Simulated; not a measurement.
# Phonon-limited resistivity of Y (P6_3/mmc), part 2 of 3

The plan: relax Y (P6_3/mmc), check its phonons, and, if the lattice is stable, compute its Eliashberg function and ρ(T).

DFT PBE, scalar-relativistic, plane waves, PAW; PAW set soft_1.

So far. Step 2 (Relaxing cell and atoms): The largest force is now zero by symmetry and the largest stress component 0.038 GPa. Step 3 (Tight relaxation): The largest force is now zero by symmetry and the largest stress component 0.0031 GPa, small enough for phonons. The relaxed cell has a = 3.658, c = 5.668 Å (conventional setting).

## Step 4: Coupling and resistivity: q 3×3×2, k 9×9×4, scattering 12×12×8

Phonons, couplings and the Boltzmann equation in one run.

Contents of input.yaml:

```yaml
crystal:
  lattice:
    - [3.6582882501, 0.0, 0.0]
    - [-1.829144125, 3.168170559, 0.0]
    - [0.0, 0.0, 5.6683703876]
  atoms:
    - { symbol: "Y", position: [0.3333333333, 0.6666666667, 0.25] }
    - { symbol: "Y", position: [0.6666666667, 0.3333333333, 0.75] }
kpoints:
  mp_grid: { grid: [9, 9, 4] }
hamiltonian:
  xc: pbe
  pseudopotentials: { kind: paw, paw: { folder: soft_1 } }
scf:
  occupations: { method: methfessel_paxton, width: 0.2 }
output:
  eigenvalues: true
phonons:
  method: dfpt
  qmesh: [3, 3, 2]
  temperatures: { t_max: 1000, t_step: 50 }
  qpath:
    path:
      - [[0.0, 0.0, 0.0], [0.5, 0.0, 0.0], [0.33333333, 0.33333333, 0.0], [0.0, 0.0, 0.0], [0.0, 0.0, 0.5], [0.5, 0.0, 0.5], [0.33333333, 0.33333333, 0.5], [0.0, 0.0, 0.5]]
      - [[0.5, 0.0, 0.5], [0.5, 0.0, 0.0]]
    npoints: 6
  electrical_resistivity:
    mesh: [12, 12, 8]
    temperatures: [20.0, 50.0, 80.0, 100.0, 150.0, 200.0, 273.0, 300.0, 400.0, 500.0, 600.0, 800.0]
  superconductivity: { mesh: [12, 12, 8] }
```

Launch:

```sh
dft run input.yaml --threads 16 --pin off --max-ram 92160MiB --backend cuda --events-out ev --progress --plain --runs-dir out --max-vram 78GiB
```

Numbers of over 12 decimals in the logs are rounded to 6 here.

Log:

```text
[...]
Crystal: 2 atoms, lattice volume = 65.697 Å³
Basis set: ecut = 420 eV, 1267 PW (Γ), exchange–correlation on 50×50×80 points (8 copies of the dense FFT grid, shifted against one another)
Bands: 15, of which v1, the nominal top of the filled ones, is band 11 counted from 1 (10 counted from 0)
Symmetry: 24 space group operations
k-points: 36 of 324
[...]
SCF iter   1: F=—  HF=-7697.441024 eV  |F-HF|=—  |Δ(HF+E_count)|=         —  Δρ=1.39e-2  dr2=1.96e-1  ethr=3.10e-3  ⟨swp⟩=5.0  Hψ=2267  notcnv=0
[...]
SCF iter   2: F=—  HF=-7697.408846 eV  |F-HF|=—  |Δ(HF+E_count)|=   3.22e-2  S|Δr|=    0.00e0  Δρ=8.77e-3  dr2=7.68e-2  ethr=8.89e-4  ⟨swp⟩=1.0  Hψ=828  notcnv=0
[...]
SCF iter   9: F=-7697.391522 eV  HF=-7697.391522 eV  |F-HF|=1.82e-12  |Δ(HF+E_count)|=  4.55e-12  S|Δr|=    0.00e0  Δρ=2.93e-8  dr2=4.33e-13  ethr=1.00e-12  ⟨swp⟩=5.0  Hψ=2195  notcnv=0
SCF 1 converged in 9 iterations: F = -7697.391522 eV  dr2 = 4.33e-13
[...]
NSCF: frozen V_eff on 36 k-points, pencils in batches of 32, up to order 60
[...]
NSCF: frozen V_eff on 36 k-points
[...]
DFPT response loops at q = (0, 0, 0) (fractional): preconditioner auto → Kerker (q_TF=auto, 2.274 Å⁻¹) (partly filled bands, converged f_vac=0.000); β = 1.00, the filter's whole step (`scf.mixing.beta` (0.50) is not read by the response loops under this deck's `scf.mixing.preconditioner`; to damp them name `kerker` or `kerker_dos`, under which they read `scf.mixing.beta`, and type it under 1.00, their step now; both keys bind the ground state too); Anderson in place of MSR1; while a model of the screening serves, it and β = 1 on shorter waves in the place of filter and β
[...]
SCF iter   1: F=—  HF=-7697.441024 eV  |F-HF|=—  |Δ(HF+E_count)|=         —  Δρ=1.39e-2  dr2=1.96e-1  ethr=3.10e-3  ⟨swp⟩=5.0  Hψ=2267  notcnv=0
[...]
SCF iter   4: F=—  HF=-7697.391615 eV  |F-HF|=—  |Δ(HF+E_count)|=   8.85e-5  S|Δr|=    0.00e0  Δρ=1.99e-4  dr2=2.45e-5  ethr=5.61e-6  ⟨swp⟩=1.8  Hψ=662  notcnv=0
[...]
SCF 2 converged in 9 iterations: F = -7697.391522 eV  dr2 = 4.65e-13
[...]
SCF converged after 9 iterations
[...]
--- Electrical resistivity: potentials and phonons of a 3×3×2 supercell ---
  scattering by harmonic phonons alone, with no dipole-dipole term; scattering by other electrons, impurities, surfaces and spin disorder is left out, and so is spin–orbit coupling
  the resistivity is that of a variational response, whose dependence on the energy is improved iteratively
  at the Fermi level of each mesh (of a tensor a third of its trace):
           mesh   spin    states/(eV spin)  plasma energy (eV)         λ      λ_tr    ħω_log (meV)
        12×12×8                     1.8109              3.8025    0.5610    0.6352          11.268
          6×6×4                     1.9121              3.5057    0.5747    0.6727          11.379
  resistivity on the deck's mesh, µΩ·cm:
     T (K)       trace/3  mesh converged            xx            yy            zz    lowest order   relaxation time
     20.00     1.8340e-1              no     2.2551e-1     2.2551e-1     9.9187e-2       3.4318e-1         2.0067e-1
     50.00      4.7482e0              no      5.7332e0      5.7332e0      2.7781e0        5.6103e0          4.5520e0
     80.00      1.1736e1              no      1.4197e1      1.4197e1      6.8126e0        1.2578e1          1.1015e1
    100.00      1.6284e1              no      1.9711e1      1.9711e1      9.4302e0        1.7152e1          1.5238e1
    150.00      2.7099e1              no      3.2812e1      3.2812e1      1.5673e1        2.8212e1          2.5313e1
    200.00      3.7537e1              no      4.5446e1      4.5446e1      2.1721e1        3.9012e1          3.5054e1
    273.00      5.2584e1              no      6.3661e1      6.3661e1      3.0429e1        5.4693e1          4.9124e1
    300.00      5.8147e1              no      7.0402e1      7.0402e1      3.3637e1        6.0522e1          5.4332e1
    400.00      7.8876e1              no      9.5550e1      9.5550e1      4.5528e1        8.2379e1          7.3768e1
    500.00      9.9850e1              no      1.2102e2      1.2102e2      5.7510e1        1.0471e2          9.3458e1
    600.00      1.2102e2              no      1.4671e2      1.4671e2      6.9647e1        1.2747e2          1.1333e2
    800.00      1.6338e2              no      1.9784e2      1.9784e2      9.4457e1        1.7385e2          1.5300e2
  mean free path at 20 K (of a tensor a third of its trace): 878 nm by what each carries, 695 by the Fermi surface alone
[...]
the resistivity times a path that all electrons share, by the Fermi surface of the deck's mesh alone (a third of the trace): 1.267e-15 Ω·m²
  not converged in the mesh (λ; λ_tr; the resistivity at 20 K by 19.15 %; the resistivity at 50 K by 29.14 %; the resistivity at 80 K by 32.78 %; the resistivity at 100 K by 33.47 %; the resistivity at 150 K by 33.43 %; the resistivity at 200 K by 32.64 %; the resistivity at 273 K by 31.02 %; the resistivity at 300 K by 30.40 %; the resistivity at 400 K by 28.13 %; the resistivity at 500 K by 26.08 %; the resistivity [...]
  vibrations of 18 cells: unjudged by the run; compare a larger repeat
  the changes of the potential over all sites missed a rigid shift's by 0.00 % (the site terms' by 0.00 %)
  at the force constants' own smearing the fine mesh and the k-points of their solves give squared frequencies that differ by 13.8 % of the larger at the most, at (0.3333, 0.3333, 0)
--- Superconductivity: potentials and phonons of a 3×3×2 supercell ---
           mesh         λ    ħω_log (meV)  μ* declared at (meV)
        12×12×8    0.5610          11.268               12.130
          6×6×4    0.5747          11.379               12.237
  λ by the species' shares of the modes' patterns: Y 0.5610
  with the Fermi level up to 18.8 meV (the hardest mode) off, states and modes as they are: density of states 1.8109 to 1.8539 /eV of one spin and cell, λ 0.5609 to 0.5727
  transition temperature on the deck's mesh (K), isotropic and anisotropic, restricted to the Fermi surface (FSR) and over the full bandwidth (FBW), and the last with the density of states resolved in a narrower window:
        μ*   McMillan   Allen–Dynes      iso. FSR      iso. FBW    aniso. FSR    aniso. FBW  narrow window
      0.08      3.031         3.111         2.969         2.978         3.182         3.186          3.189
      0.10      2.416         2.475         2.310         2.315         2.515         2.516          2.519
      0.12      1.868         1.910         1.742         1.746         1.936         1.936          1.938
      0.13      1.621         1.656         1.492         1.496         1.679         1.680          1.681
      0.14      1.392         1.421         1.266         1.270         1.444         1.446          1.446
      0.16      0.990         1.009         0.879         0.884         1.040         1.042          1.041
      0.20      0.415         0.422         0.355         0.360         0.470         0.474          0.472
  isotope coefficients −∂ln Tc/∂ln M under μ* = 0.13, the force constants as they are, of the isotropic transitions restricted to the Fermi surface and over the full bandwidth: Y 0.365 and 0.367
  gaps at the Fermi level over the full bandwidth under μ* = 0.1, 0.629 K: 0.258 to 0.541 meV
[...]
not converged in the mesh (λ, the transition temperature): between neighbouring meshes, the two finest first, λ moves by 2.44 % and the anisotropic transition temperature over the full bandwidth at μ* = 0.13 by 10.06 %; converged means that the two finest part by at most 2.00 % and 5.00 %
  vibrations of 18 cells: unjudged by the run; compare a larger repeat
[...]
```

Elapsed: 22 s, on 1 × NVIDIA GB200 with 16 threads of Arm Neoverse V2, shared host; peak memory 2.4 GiB.

Numbers from this step:

```
zero point energy                                                              : 0.03920 eV/cell
share of imaginary modes in the plain interpolation between solved wavevectors : 0
highest frequency, solved or plainly interpolated                              : 154.8 cm⁻¹
Debye temperature (second moment)                                              : 202 K
resistivity at 300 K                                                           : 58.15 μΩ cm, mean of the axes
coupling constant λ                                                            : 0.561
density of states at the Fermi level                                           : 1.811 states/eV a spin and cell
log mean phonon energy ħω_log                                                  : 11.27 meV
transport coupling constant λ_tr                                               : 0.6317, 0.6317, 0.642 (xx, yy, zz)
Drude plasma energy                                                            : 3.25, 3.25, 4.717 eV (xx, yy, zz)
resistivity times mean free path                                               : 15.47, 15.47, 7.087 × 10⁻¹⁶ Ω m² (xx, yy, zz)
second-moment phonon energy ħω₂                                                : 12.13 meV
coupling λ by branch                                                           : 0.139, 0.118, 0.0935, 0.08, 0.0747, 0.0566 (branches by rank of frequency)
```

Some points of the scattering mesh along the symmetry lines, up to three branches each (those of largest λ), at most 39 rows; the frequencies are those of the scattering step, which can differ from the solved and plainly interpolated ones; single rows converge slowly. Mode couplings:

```tsv
q1	q2	q3	branch	ħω (meV)	λ_q	half width (meV)
0.3333	0	0	1	8.47	0.0786	0.0321
0.3333	0	0	2	8.82	0.0753	0.0333
0.3333	0	0	5	15.27	0.134	0.177
0.4167	0.1667	0	1	11.02	0.0855	0.0591
0.4167	0.1667	0	3	13.9	0.176	0.193
0.4167	0.1667	0	5	16.39	0.0922	0.141
0.0833	0.0833	0	1	4.28	0.0745	0.00777
0.0833	0.0833	0	4	11.58	0.156	0.119
0.0833	0.0833	0	5	12.39	0.127	0.111
0	0	0.375	1	5.87	0.0696	0.0136
0	0	0.375	5	10.63	0.111	0.0711
0	0	0.375	6	15.48	0.072	0.0981
0.1667	0	0.5	1	9.1	0.0591	0.0279
0.1667	0	0.5	3	9.43	0.0957	0.0484
0.1667	0	0.5	4	9.43	0.0957	0.0484
0.5	0	0.5	1	10.85	0.153	0.102
0.5	0	0.5	2	10.85	0.153	0.102
0.5	0	0.5	5	16.2	0.0941	0.141
0.1667	0.1667	0.5	1	9.31	0.137	0.0677
0.1667	0.1667	0.5	2	9.31	0.137	0.0677
0.1667	0.1667	0.5	3	12.02	0.0909	0.0748
0.5	0	0.5	1	10.85	0.153	0.102
0.5	0	0.5	2	10.85	0.153	0.102
0.5	0	0.5	5	16.2	0.0941	0.141
0.5	0	0	2	11.07	0.0552	0.0385
0.5	0	0	3	14.67	0.149	0.183
0.5	0	0	5	17.05	0.0546	0.0904
```

By its own test the run is not converged in the mesh. λ = 0.561 and 58.1 μΩ cm at 300 K. The run's own test puts 30 % between its two finest meshes on the component of the resistivity at 300 K that moves most, so it is not converged.

## Step 5: Electron–phonon run: q 3×3×2, k 9×9×6, scattering 12×12×8

The next rung changes the k mesh of the density and its response.

Edit input.yaml of step 4 so:

```diff
@@ -9,3 +9,3 @@
 kpoints:
-  mp_grid: { grid: [9, 9, 4] }
+  mp_grid: { grid: [9, 9, 6] }
 hamiltonian:
```

The mesh is denser.

Log:

```text
[...]
Crystal: 2 atoms, lattice volume = 65.697 Å³
Basis set: ecut = 420 eV, 1267 PW (Γ), exchange–correlation on 50×50×80 points (8 copies of the dense FFT grid, shifted against one another)
Bands: 15, of which v1, the nominal top of the filled ones, is band 11 counted from 1 (10 counted from 0)
Symmetry: 24 space group operations
k-points: 48 of 486
[...]
0.12      1.834         1.875         1.708         1.713         1.905         1.906          1.907
      0.13      1.589         1.623         1.462         1.466         1.651         1.652          1.653
      0.14      1.363         1.391         1.238         1.242         1.420         1.421          1.421
      0.16      0.967         0.985         0.857         0.862         1.020         1.022          1.021
      0.20      0.401         0.408         0.343         0.348         0.460         0.464          0.462
[...]
vibrations of 18 cells: unjudged by the run; compare a larger repeat
[...]
[key lines of the parts left out:]
SCF converged after 9 iterations
```

It took 21 s on 1 × NVIDIA GB200 with 16 threads; peak memory 2.3 GiB.

This step gave:

```
zero point energy                                 : 0.03840 eV/cell
highest frequency, solved or plainly interpolated : 152.3 cm⁻¹
Debye temperature (second moment)                 : 198 K
resistivity at 300 K                              : 57.81 μΩ cm, mean of the axes
coupling constant λ                               : 0.5586
density of states at the Fermi level              : 1.809 states/eV a spin and cell
log mean phonon energy ħω_log                     : 11.25 meV
transport coupling constant λ_tr                  : 0.6298, 0.6298, 0.6419 (xx, yy, zz)
Drude plasma energy                               : 3.252, 3.252, 4.725 eV (xx, yy, zz)
resistivity times mean free path                  : 15.47, 15.47, 7.072 × 10⁻¹⁶ Ω m² (xx, yy, zz)
coupling λ by branch                              : 0.141, 0.118, 0.0924, 0.0788, 0.0733, 0.0558 (branches by rank of frequency)
```

By its own test the run is not converged in the mesh. λ = 0.559 and 57.8 μΩ cm at 300 K, against 0.561 and 58.1 in the run with q 3×3×2, k 9×9×4, scattering 12×12×8 (-0.4 % and -0.6 %).

## Step 6: Resistivity: q 3×3×2, k 12×12×6, scattering 18×18×12

The next rung changes the k mesh of the density and its response; the scattering mesh, which samples the Fermi surface.

Edit input.yaml of step 5 so:

```diff
@@ -9,3 +9,3 @@
 kpoints:
-  mp_grid: { grid: [9, 9, 6] }
+  mp_grid: { grid: [12, 12, 6] }
 hamiltonian:
@@ -27,4 +27,4 @@
   electrical_resistivity:
-    mesh: [12, 12, 8]
+    mesh: [18, 18, 12]
     temperatures: [20.0, 50.0, 80.0, 100.0, 150.0, 200.0, 273.0, 300.0, 400.0, 500.0, 600.0, 800.0]
-  superconductivity: { mesh: [12, 12, 8] }
+  superconductivity: { mesh: [18, 18, 12] }
```

Log:

```text
[...]
Crystal: 2 atoms, lattice volume = 65.697 Å³
Basis set: ecut = 420 eV, 1267 PW (Γ), exchange–correlation on 50×50×80 points (8 copies of the dense FFT grid, shifted against one another)
Bands: 15, of which v1, the nominal top of the filled ones, is band 11 counted from 1 (10 counted from 0)
Symmetry: 24 space group operations
k-points: 76 of 864
[...]
0.12      2.148         2.199         2.011         2.010         2.204         2.203          2.203
      0.13      1.883         1.926         1.740         1.740         1.928         1.927          1.927
      0.14      1.635         1.671         1.493         1.492         1.674         1.673          1.673
      0.16      1.195         1.219         1.065         1.064         1.230         1.230          1.230
      0.20      0.541         0.550         0.463         0.463         0.588         0.588          0.587
[...]
vibrations of 18 cells: unjudged by the run; compare a larger repeat
[...]
[key lines of the parts left out:]
SCF converged after 9 iterations
```

Elapsed: 38 s, on 1 × NVIDIA GB200 with 16 threads; peak memory 3 GiB; 6 min of CPU time.

Numbers from this step:

| Item | Value |
| --- | --- |
| zero point energy | 0.03838 eV/cell |
| highest frequency, solved or plainly interpolated | 151.5 cm⁻¹ |
| resistivity at 300 K | 57.36 μΩ cm, mean of the axes |
| coupling constant λ | 0.5823 |
| density of states at the Fermi level | 1.89 states/eV a spin and cell |
| log mean phonon energy ħω_log | 11.28 meV |
| transport coupling constant λ_tr | 0.6545, 0.6545, 0.6624 (xx, yy, zz) |
| Drude plasma energy | 3.261, 3.261, 4.993 eV (xx, yy, zz) |
| resistivity times mean free path | 15.43, 15.43, 6.359 × 10⁻¹⁶ Ω m² (xx, yy, zz) |
| second-moment phonon energy ħω₂ | 12.17 meV |
| coupling λ by branch | 0.145, 0.12, 0.0978, 0.0849, 0.0767, 0.0581 (branches by rank of frequency) |

By its own test the run is not converged in the mesh. λ = 0.582 and 57.4 μΩ cm at 300 K, against 0.559 and 57.8 in the run with q 3×3×2, k 9×9×6, scattering 12×12×8 (+4.2 % and -0.8 %).

## Step 7: Coupling and resistivity: q 3×3×2, k 15×15×10, scattering 24×24×12

The next rung changes the k mesh of the density and its response; the scattering mesh, which samples the Fermi surface.

Edit input.yaml of step 6 so:

```diff
@@ -9,3 +9,3 @@
 kpoints:
-  mp_grid: { grid: [12, 12, 6] }
+  mp_grid: { grid: [15, 15, 10] }
 hamiltonian:
@@ -27,4 +27,4 @@
   electrical_resistivity:
-    mesh: [18, 18, 12]
+    mesh: [24, 24, 12]
     temperatures: [20.0, 50.0, 80.0, 100.0, 150.0, 200.0, 273.0, 300.0, 400.0, 500.0, 600.0, 800.0]
-  superconductivity: { mesh: [18, 18, 12] }
+  superconductivity: { mesh: [24, 24, 12] }
```

Log:

```text
[...]
Crystal: 2 atoms, lattice volume = 65.697 Å³
Basis set: ecut = 420 eV, 1267 PW (Γ), exchange–correlation on 50×50×80 points (8 copies of the dense FFT grid, shifted against one another)
Bands: 15, of which v1, the nominal top of the filled ones, is band 11 counted from 1 (10 counted from 0)
Symmetry: 24 space group operations
k-points: 162 of 2250
[...]
0.12      2.153         2.204         2.015         2.015         2.205         2.203          2.203
      0.13      1.888         1.930         1.745         1.744         1.928         1.928          1.928
      0.14      1.640         1.676         1.497         1.497         1.674         1.673          1.673
      0.16      1.199         1.223         1.068         1.068         1.230         1.230          1.230
      0.20      0.544         0.553         0.465         0.465         0.588         0.588          0.588
[...]
vibrations of 18 cells: unjudged by the run; compare a larger repeat
[...]
[key lines of the parts left out:]
SCF converged after 9 iterations
```

Wall time 61 s (1 × NVIDIA GB200 with 16 threads); peak memory 4.7 GiB.

Numbers from this step:

| Quantity | Value |
| --- | --- |
| zero point energy | 0.03815 eV/cell |
| Debye temperature (second moment) | 197 K |
| resistivity at 300 K | 57 μΩ cm, mean of the axes |
| coupling constant λ | 0.5829 |
| density of states at the Fermi level | 1.892 states/eV a spin and cell |
| log mean phonon energy ħω_log | 11.27 meV |
| transport coupling constant λ_tr | 0.6539, 0.6539, 0.6646 (xx, yy, zz) |
| Drude plasma energy | 3.277, 3.277, 5 eV (xx, yy, zz) |
| resistivity times mean free path | 15.29, 15.29, 6.354 × 10⁻¹⁶ Ω m² (xx, yy, zz) |
| second-moment phonon energy ħω₂ | 12.16 meV |
| coupling λ by branch | 0.145, 0.12, 0.0972, 0.0854, 0.0765, 0.058 (branches by rank of frequency) |

By its own test the run is not converged in the mesh. λ = 0.583 and 57 μΩ cm at 300 K, against 0.582 and 57.4 in the run with q 3×3×2, k 12×12×6, scattering 18×18×12 (+0.1 % and -0.6 %).

(Continued in part 3 of 3.)

[Logs are printed without paths, hosts, clocks, repeated set-up lines and the standing remarks that a program may print on its own settings, such as how far it seeks lower states.]

[Hosts, paths, dates, database ids (printed as entryN), source tags and the programs' standing remarks are cut or masked in the printed files.]
